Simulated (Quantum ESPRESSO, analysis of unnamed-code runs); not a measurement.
# SiC (F-43m):B_Si (−1), modes by finite differences (Quantum ESPRESSO)

Aim: the highest vibrational modes at B_Si in SiC (F-43m), charge −1, from forces under small displacements. Model: a cell of 128 host atoms with 1 Si taken out and 1 B put in.

Calculated with Quantum ESPRESSO 7.5; Quantum ESPRESSO plane-wave DFT, PBE, GBRV 1.5 PBE potentials; relaxation and finite-displacement force constants of a defect supercell.

## Step 1: The structure

The cell holds 128 atoms: 63 Si, 64 C and 1 B. Its edges and angles: a = 12.383 Å, b = 12.383 Å, c = 12.383 Å, α = 60.0°, β = 60.0°, γ = 60.0°. It derives from SiC. Nearest the centre at fractional (0.500, 0.500, 0.500): B85 at 0.03 Å, C54 at 1.90 Å, C86 at 1.90 Å, C78 at 1.90 Å, C84 at 1.94 Å, Si115 at 3.07 Å, Si79 at 3.07 Å, Si117 at 3.08 Å. The cell carries charge −1.

The host's cell was relaxed beforehand at this level; the supercell's shortest repeat is 12.4 Å, and it is sampled at the zone centre.

## Step 2: Relaxation

Harmonic modes want a structure without forces; the start is slightly displaced and has no symmetry.

The input, pw.in:

```
&CONTROL
  calculation = 'relax'
  prefix = 'pwscf'
  outdir = './tmp'
  pseudo_dir = './pseudo'
  tprnfor = .true.
  disk_io = 'low'
  nstep = 90
  forc_conv_thr = 0.00047
  etot_conv_thr = 0.0001
/
&SYSTEM
  ibrav = 0
  nat = 128
  ntyp = 3
  ecutwfc = 45
  ecutrho = 360
  nbnd = 264
  occupations = 'smearing'
  smearing = 'fd'
  degauss = 0.00073499
  tot_charge = -1
  nosym = .true.
/
&ELECTRONS
  conv_thr = 1d-07
  electron_maxstep = 100
  mixing_beta = 0.5
/
&IONS
  ion_dynamics = 'bfgs'
/
ATOMIC_SPECIES
Si    28.0850 si_pbe_v1.uspp.F.UPF
C     12.0110 c_pbe_v1.2.uspp.F.UPF
B     10.8100 b_pbe_v1.4.uspp.F.UPF
CELL_PARAMETERS angstrom
   0.0000000000    8.7564028709    8.7564028709
   8.7564028709    0.0000000000    8.7564028709
   8.7564028709    8.7564028709    0.0000000000
ATOMIC_POSITIONS crystal
Si     0.0000200232   -0.0004896302    0.0004917375
C      0.0620240122    0.0612772654    0.0621971221
[... 43 atom lines left out ...]
C      0.3109741780    0.3135565946    0.5639130961
Si     0.2502426522    0.2516392623    0.7480868805
C      0.3122416791    0.3113993786    0.8126706300
[... 3 atom lines left out ...]
C      0.3119148730    0.5625713514    0.3124422828
Si     0.2519064218    0.5009270320    0.4967114252
C      0.3124609992    0.5631168517    0.5607333042
Si     0.2473706512    0.5022721442    0.7501385584
C      0.3121624982    0.5640964549    0.8098208187
[... 2 atom lines left out ...]
Si     0.2510515361    0.7512362729    0.2468652407
C      0.3131552302    0.8117868857    0.3123444276
Si     0.2504824471    0.7505969047    0.4986473994
C      0.3126478737    0.8123901926    0.5620926985
Si     0.2499028736    0.7507525330    0.7512628636
[... 12 atom lines left out ...]
C      0.5607408168    0.3131319073    0.3125644891
Si     0.5002636434    0.2500710966    0.4982175105
C      0.5637666133    0.3118153995    0.5618433397
Si     0.4978329735    0.2536880319    0.7497811341
C      0.5613227995    0.3111935371    0.8136531671
[... 2 atom lines left out ...]
Si     0.4975409289    0.5012735286    0.2486896882
C      0.5609473443    0.5631445510    0.3084828370
B      0.4978938392    0.5000975522    0.5021868787
C      0.5644091227    0.5608608967    0.5625276541
Si     0.4999459874    0.5001197934    0.7499624308
[... 3 atom lines left out ...]
Si     0.5003466187    0.7526031742    0.2473842208
C      0.5615130627    0.8148089205    0.3126928033
Si     0.4976515720    0.7527773678    0.4978713165
[... 13 atom lines left out ...]
Si     0.7508294347    0.2478505050    0.2506858880
C      0.8130428551    0.3114199444    0.3145685553
Si     0.7506774867    0.2493190376    0.4996504430
C      0.8154721552    0.3129804886    0.5603174146
Si     0.7491523093    0.2490576886    0.7505001573
[... 3 atom lines left out ...]
Si     0.7476514456    0.5013327164    0.2520115523
C      0.8149616978    0.5625721239    0.3101097478
Si     0.7476385320    0.5008961824    0.5007476354
[... 5 atom lines left out ...]
Si     0.7511925133    0.7502715113    0.2463937660
[... 4 atom lines left out ...]
C      0.8126001789    0.8104282692    0.8125991414
K_POINTS gamma
```

Started as:

```
$ OMP_NUM_THREADS=1 mpirun -n 4 pw.x -in pw.in > pw.out
```

The program printed:

```text
[shortened: banners, details of potentials and solvers, and blank lines are left out]
     gamma-point specific algorithms are used
     one sub-group per band group will be used
     scalapack distributed-memory algorithm (size of sub-group:  2*  2 procs)
     bravais-lattice index     =            0
     lattice parameter (alat)  =      23.4013  a.u.
     unit-cell volume          =    9061.5773 (a.u.)^3
     number of atoms/cell      =          128
     number of atomic types    =            3
     number of electrons       =       512.00
     number of Kohn-Sham states=          264
     kinetic-energy cutoff     =      45.0000  Ry
     charge density cutoff     =     360.0000  Ry
     scf convergence threshold =      1.0E-07
     mixing beta               =       0.5000
     number of iterations used =            8  plain     mixing
     energy convergence thresh.=      1.0E-04
     force convergence thresh. =      4.7E-04
     Exchange-correlation=  SLA  PW   PBX  PBC
                           (   1   4   3   4   0   0   0)
     nstep                     =           90
     crystal axes: (cart. coord. in units of alat)
               a(1) = (   0.000000   0.707107   0.707107 )
               a(2) = (   0.707107   0.000000   0.707107 )
               a(3) = (   0.707107   0.707107   0.000000 )
     PseudoPot. # 1 for Si read from file:
     si_pbe_v1.uspp.F.UPF
     Pseudo is Ultrasoft + core correction, Zval =  4.0
[...]
PseudoPot. # 2 for C  read from file:
     c_pbe_v1.2.uspp.F.UPF
     Pseudo is Ultrasoft + core correction, Zval =  4.0
     PseudoPot. # 3 for B  read from file:
     b_pbe_v1.4.uspp.F.UPF
     Pseudo is Ultrasoft + core correction, Zval =  3.0
     atomic species   valence    mass     pseudopotential
     Si                4.00    28.08500     Si( 1.00)
     C                 4.00    12.01100     C ( 1.00)
     B                 3.00    10.81000     B ( 1.00)
     No symmetry found
     site n.     atom                  positions (alat units)
         1        Si     tau(   1) = (   0.0000015   0.0003619  -0.0003321  )
         2        C      tau(   2) = (   0.0873096   0.0878376   0.0871872  )
         3        Si     tau(   3) = (   0.1768495   0.1784001  -0.0005962  )
         4        C      tau(   4) = (   0.2644135   0.2657584   0.0888206  )
[...]
number of k points=     1  Fermi-Dirac smearing, width (Ry)=  0.0007
                       cart. coord. in units 2pi/alat
        k(    1) = (   0.0000000   0.0000000   0.0000000), wk =   2.0000000
     Dense  grid:   522466 G-vectors     FFT dimensions: ( 144, 144, 144)
     Smooth grid:   184490 G-vectors     FFT dimensions: ( 100, 100, 100)
     starting charge     510.9548, renormalised to     512.0000
     Self-consistent Calculation
     iteration #  1     ecut=    45.00 Ry     beta= 0.50
     total energy              =   -1340.31228911 Ry
     estimated scf accuracy    <      27.29747065 Ry
     iteration #  2     ecut=    45.00 Ry     beta= 0.50
     total energy              =   -1346.67779695 Ry
     estimated scf accuracy    <       1.03503183 Ry
     iteration #  3     ecut=    45.00 Ry     beta= 0.50
     total energy              =   -1346.69562560 Ry
     estimated scf accuracy    <       0.29281638 Ry
[...]
c_bands:  2 eigenvalues not converged
[...]
c_bands:  1 eigenvalues not converged
[...]
c_bands:  1 eigenvalues not converged
[...]
[... 71 further cycles ...]
[...]
estimated scf accuracy    <       0.00000007 Ry
     iteration #  5     ecut=    45.00 Ry     beta= 0.50
     total energy              =   -1346.86312858 Ry
     estimated scf accuracy    <       0.00000001 Ry
     iteration #  6     ecut=    45.00 Ry     beta= 0.50
     total energy              =   -1346.86312858 Ry
     estimated scf accuracy    <          1.3E-09 Ry
     iteration #  7     ecut=    45.00 Ry     beta= 0.50
     End of self-consistent calculation
          k = 0.0000 0.0000 0.0000 ( 22956 PWs)   bands (ev):
    -6.0270  -4.8833  -4.8577  -4.8576  -4.8575  -4.8491  -4.8491  -4.8489
    -4.7723  -4.4569  -4.4568  -4.4365  -4.4363  -4.4361  -4.3241  -3.0509
    -3.0508  -3.0503  -3.0502  -3.0501  -3.0427  -3.0426  -3.0426  -3.0111
    -3.0109  -3.0107  -2.9538  -2.5060  -2.5058  -2.5057  -2.4902  -2.1516
[...]
the Fermi energy is    10.0329 ev
!    total energy              =   -1346.86312858 Ry
     estimated scf accuracy    <          2.4E-10 Ry
     smearing contrib. (-TS)   =       0.00000000 Ry
     internal energy E=F+TS    =   -1346.86312858 Ry
     The total energy is F=E-TS. E is the sum of the following terms:
     one-electron contribution =     347.98573722 Ry
     hartree contribution      =     151.54913822 Ry
     xc contribution           =    -517.72400173 Ry
     ewald contribution        =   -1328.67400229 Ry
     convergence has been achieved in   7 iterations
     Forces acting on atoms (cartesian axes, Ry/au):
     atom    1 type  1   force =     0.00007636   -0.00003369    0.00012642
     atom    2 type  2   force =    -0.00006062   -0.00022113    0.00016261
     atom    3 type  1   force =    -0.00004735   -0.00018279    0.00014510
     atom    4 type  2   force =    -0.00007937   -0.00013166    0.00023773
[...]
Total force =     0.002916     Total SCF correction =     0.000042
     Energy error            =      2.0E-05 Ry
     Gradient error          =      4.8E-04 Ry/Bohr
     number of scf cycles    =  11
     number of bfgs steps    =  10
     energy             old  =   -1346.8631080793 Ry
     energy             new  =   -1346.8631285789 Ry
     CASE: energy            _new < energy            _old
     new trust radius        =       0.0014915879 bohr
     new conv_thr            =       0.0000000010 Ry
ATOMIC_POSITIONS (crystal)
Si              -0.0000002251       -0.0001712239       -0.0001007563
C                0.0625097542        0.0623179001        0.0624260634
Si              -0.0000545925       -0.0002446169        0.2501194542
C                0.0625272070        0.0623672381        0.3123646091
[...]
Self-consistent Calculation
     iteration #  1     ecut=    45.00 Ry     beta= 0.50
     total energy              =   -1346.86313823 Ry
     estimated scf accuracy    <       0.00000775 Ry
     iteration #  2     ecut=    45.00 Ry     beta= 0.50
     total energy              =   -1346.86313903 Ry
     estimated scf accuracy    <       0.00000127 Ry
     iteration #  3     ecut=    45.00 Ry     beta= 0.50
     total energy              =   -1346.86313930 Ry
     estimated scf accuracy    <       0.00000056 Ry
     iteration #  4     ecut=    45.00 Ry     beta= 0.50
     total energy              =   -1346.86313939 Ry
     estimated scf accuracy    <       0.00000004 Ry
     iteration #  5     ecut=    45.00 Ry     beta= 0.50
     total energy              =   -1346.86313940 Ry
     estimated scf accuracy    <          8.4E-09 Ry
     iteration #  6     ecut=    45.00 Ry     beta= 0.50
     End of self-consistent calculation
          k = 0.0000 0.0000 0.0000 ( 22956 PWs)   bands (ev):
    -6.0271  -4.8841  -4.8578  -4.8578  -4.8577  -4.8492  -4.8490  -4.8490
    -4.7721  -4.4569  -4.4568  -4.4362  -4.4362  -4.4361  -4.3239  -3.0509
    -3.0508  -3.0502  -3.0501  -3.0500  -3.0427  -3.0426  -3.0425  -3.0112
    -3.0111  -3.0111  -2.9540  -2.5061  -2.5059  -2.5058  -2.4903  -2.1521
[...]
the Fermi energy is    10.0325 ev
!    total energy              =   -1346.86313940 Ry
     estimated scf accuracy    <          8.8E-10 Ry
     smearing contrib. (-TS)   =       0.00000000 Ry
     internal energy E=F+TS    =   -1346.86313940 Ry
     The total energy is F=E-TS. E is the sum of the following terms:
     one-electron contribution =     347.98808769 Ry
     hartree contribution      =     151.54781120 Ry
     xc contribution           =    -517.72399943 Ry
     ewald contribution        =   -1328.67503886 Ry
     convergence has been achieved in   6 iterations
     Forces acting on atoms (cartesian axes, Ry/au):
     atom    1 type  1   force =     0.00005790   -0.00009306    0.00006870
     atom    2 type  2   force =    -0.00005763   -0.00013986    0.00006931
     atom    3 type  1   force =    -0.00004678   -0.00016399    0.00015478
     atom    4 type  2   force =    -0.00009451   -0.00005099    0.00014646
[...]
Total force =     0.001987     Total SCF correction =     0.000069
     Energy error            =      1.1E-05 Ry
     Gradient error          =      3.2E-04 Ry/Bohr
     bfgs converged in  12 scf cycles and  11 bfgs steps
     (criteria: energy <  1.0E-04 Ry, force <  4.7E-04 Ry/Bohr)
     End of BFGS Geometry Optimization
     Final energy             =   -1346.8631394020 Ry
Begin final coordinates
ATOMIC_POSITIONS (crystal)
Si              -0.0000002251       -0.0001712239       -0.0001007563
C                0.0625097542        0.0623179001        0.0624260634
Si              -0.0000545925       -0.0002446169        0.2501194542
C                0.0625272070        0.0623672381        0.3123646091
[...]
End final coordinates
   JOB DONE.
```

The job ended after 12 min (4 MPI ranks of Intel Xeon 6975P-C (Granite Rapids), shared host; peak memory 4.1 GiB).

The steps of the relaxation:

```tsv
step	energy less that of the first step (eV)
0	0.0000
1	-1.0232
2	-1.3680
3	-1.4837
4	-1.5358
5	-1.5460
6	-1.5495
7	-1.5509
8	-1.5516
9	-1.5520
10	-1.5523
11	-1.5524
```

The atoms that moved most (Å):

```tsv
atom	dx	dy	dz	length
C84	0.096	0.117	-0.062	0.164
C86	-0.057	-0.089	-0.072	0.127
C78	0.079	-0.077	0.064	0.127
C54	-0.062	0.083	0.064	0.122
Si91	-0.008	0.054	-0.061	0.082
Si83	0.033	0.066	0.016	0.076
Si93	-0.042	0.044	-0.038	0.072
Si55	-0.059	0.013	0.037	0.071
```

From the first step to the last the energy fell by 1.552 eV, and the largest move was 0.16 Å (C84).

## Step 3: Displaced atoms

Forces at +u and −u give one row of force constants by a central difference; the threshold is tighter, since small differences of forces are read.

5 atoms, the light atom and those nearest to it (C54, C78, C84, B85 and C86) are moved by ±0.015 Å along x, y and z, one at a time: 30 runs. The first:

The input, pw.in:

```
&CONTROL
  calculation = 'scf'
  prefix = 'pwscf'
  outdir = './tmp'
  pseudo_dir = './pseudo'
  tprnfor = .true.
  disk_io = 'low'
/
&SYSTEM
  ibrav = 0
  nat = 128
  ntyp = 3
  ecutwfc = 45
  ecutrho = 360
  nbnd = 264
  occupations = 'smearing'
  smearing = 'fd'
  degauss = 0.00073499
  tot_charge = -1
  nosym = .true.
/
&ELECTRONS
  conv_thr = 3d-09
  electron_maxstep = 100
  mixing_beta = 0.5
  startingpot = 'file'
  startingwfc = 'file'
/
ATOMIC_SPECIES
Si    28.0850 si_pbe_v1.uspp.F.UPF
C     12.0110 c_pbe_v1.2.uspp.F.UPF
B     10.8100 b_pbe_v1.4.uspp.F.UPF
CELL_PARAMETERS angstrom
   0.0000000000    8.7564028709    8.7564028709
   8.7564028709    0.0000000000    8.7564028709
   8.7564028709    8.7564028709    0.0000000000
ATOMIC_POSITIONS crystal
Si    -0.0000002251   -0.0001712239   -0.0001007563
C      0.0625097542    0.0623179001    0.0624260634
[... 51 atom lines left out ...]
C      0.3235720232    0.5593305594    0.5591021097
[... 23 atom lines left out ...]
C      0.5585087438    0.3243612194    0.5583091340
[... 5 atom lines left out ...]
C      0.5585918436    0.5584491506    0.3241785609
B      0.5000299712    0.4999672932    0.4997522273
C      0.5585417321    0.5585553167    0.5582859835
Si     0.5003576318    0.5003402442    0.7454114862
[... 40 atom lines left out ...]
C      0.8125596445    0.8124732960    0.8124475040
K_POINTS gamma
```

The program printed:

```text
[shortened: banners, details of potentials and solvers, and blank lines are left out]
[banner, memory and clock lines left out]
     gamma-point specific algorithms are used
     one sub-group per band group will be used
     bravais-lattice index     =            0
     lattice parameter (alat)  =      23.4013  a.u.
     unit-cell volume          =    9061.5773 (a.u.)^3
     number of atoms/cell      =          128
     number of atomic types    =            3
     number of electrons       =       512.00
     number of Kohn-Sham states=          264
     kinetic-energy cutoff     =      45.0000  Ry
     charge density cutoff     =     360.0000  Ry
     scf convergence threshold =      3.0E-09
     mixing beta               =       0.5000
     number of iterations used =            8  plain     mixing
     Exchange-correlation=  SLA  PW   PBX  PBC
                           (   1   4   3   4   0   0   0)
     crystal axes: (cart. coord. in units of alat)
[...]
The initial density is read from file :
     ./tmp/pwscf.save/charge-density
     Self-consistent Calculation
     iteration #  1     ecut=    45.00 Ry     beta= 0.50
     total energy              =   -1346.86054400 Ry
     estimated scf accuracy    <       0.00851617 Ry
     iteration #  2     ecut=    45.00 Ry     beta= 0.50
[...]
total energy              =   -1346.86296450 Ry
     estimated scf accuracy    <          8.2E-09 Ry
     iteration #  9     ecut=    45.00 Ry     beta= 0.50
[...]
k = 0.0000 0.0000 0.0000 ( 22956 PWs)   bands (ev):
    -6.0271  -4.8839  -4.8581  -4.8578  -4.8573  -4.8497  -4.8491  -4.8488
[...]
the Fermi energy is    10.0289 ev
!    total energy              =   -1346.86296450 Ry
     estimated scf accuracy    <          1.5E-09 Ry
[...]
convergence has been achieved in   9 iterations
     Forces acting on atoms (cartesian axes, Ry/au):
     atom    1 type  1   force =     0.00003183   -0.00009497    0.00006802
[...]
Total force =     0.014612     Total SCF correction =     0.000082
```

Elapsed: 65 s, on 4 MPI ranks; peak memory 3.2 GiB.

Force on B85 when it is itself moved (eV/Å):

```tsv
move	Fx	Fy	Fz
−x	0.2259	-0.0013	-0.0029
+x	-0.2266	-0.0013	-0.0027
−y	-0.0004	0.2250	-0.0029
+y	-0.0004	-0.2275	-0.0027
−z	-0.0005	-0.0014	0.2234
+z	-0.0003	-0.0012	-0.2290
```

The 30 runs took 32 min together.

## Step 4: The modes

The force constants among the moved atoms are symmetrised, corrected on the diagonal by the sum over all atoms, weighted by the masses and diagonalised.

Frequencies (cm⁻¹): 507, 507, 507, 641, 641, 641, 691, 699, 699, 699, 756, 757, 804, 804, 804.

The highest, neighbours within 1.3 cm⁻¹ together:

```tsv
mode (cm⁻¹)	modes	mostly on	share
804	3	4 C atoms	0.78
757	2	4 C atoms	1.00
699	3	4 C atoms	1.00
691	1	4 C atoms	1.00
641	3	4 C atoms	0.75
```

With one mass changed (modes that lie mostly on that atom and can be followed):

```tsv
atom	new mass (u)	mode (cm⁻¹)	with the new mass (cm⁻¹)	old over new
B85	10.013	507	517	0.981
B85	10.013	507	517	0.981
B85	10.013	507	517	0.981
```

## Step 5: What came out

| Item | Value |
| --- | --- |
| atoms displaced | 5 |
| highest modes | 804 (3 modes), 757 (2 modes), 699 (3 modes), 691 cm⁻¹ |
| highest mode lies on | 4 C atoms, share 0.78 |

The highest mode lies at 804 cm⁻¹, with a share of 0.78 on 4 C atoms. In the relaxed cell the nearest neighbours of B85 are C84 at 1.78 Å, C54 at 1.78 Å and C78 at 1.78 Å. A mass of 10.01 u on B85 moves the 507 cm⁻¹ mode to 517 cm⁻¹, a ratio of 0.981 against 0.962 for the atom alone on a fixed wall. The host's spectrum isn't part of this session; modes inside it are discrete here only because the other atoms are held. The runs told in this session's steps took 44 min of wall time together, on 4 MPI ranks. Limits: harmonic modes at zero temperature, one cell at the zone centre, and PBE's own bond lengths, which move frequencies by a few per cent; hydrogen in a bridge or a short hydrogen bond is strongly anharmonic, and modes on the outer displaced atoms depend on the cut.

[Logs are printed without paths, hosts, clocks, repeated set-up lines and the standing remarks that a program may print on its own settings, such as how far it seeks lower states.]

[Hosts, paths, dates, database ids (printed as entryN), source tags and the programs' standing remarks are cut or masked in the printed files.]
